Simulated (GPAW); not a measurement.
# Calculated records

```xyz
5
Lattice="2.751 0.000 0.000 0.000 2.751 0.000 0.000 0.000 26.065" Properties=species:S:1:pos:R:3 subject="B/Pd(100) in an electric field" method="GPAW, PAW setups; slab in vacuum (and 2 further levels or steps)" program="GPAW 26.7.0" settings_of_one_run="mode pw, cutoff 500 eV, PBE, k mesh (11, 11), fermi-dirac smearing, smearing width 0.1 eV, nbands 200, dipole on, probe 6.8 Å" cost="9 runs, 2 h in all on 1 thread of Arm Neoverse V2, shared host (the runs of this entry)" notes="The in-plane lattice was kept as typed, which isn’t the functional’s own and leaves some strain; spin-orbit coupling and temperature are left out." work_function_upper_and_lower_face="5.779 and 5.084 eV" dipole_along_the_normal="-0.0291 e Å" induced_dipole_per_field="0.444 e Å per V/Å" out_of_plane_polarisability_per_area_alpha_eps_0_a="10.6 Å"
Pd    1.375    1.375    9.000
Pd    0.000    0.000   10.945
Pd    1.375    1.375   12.965
Pd    0.000    0.000   15.025
B     0.000    0.000   16.884
```

[Logs are printed without paths, hosts, clocks, repeated set-up lines and the standing remarks that a program may print on its own settings, such as how far it seeks lower states.]

[Hosts, paths, dates, database ids (printed as entryN), source tags and the programs' standing remarks are cut or masked in the printed files.]
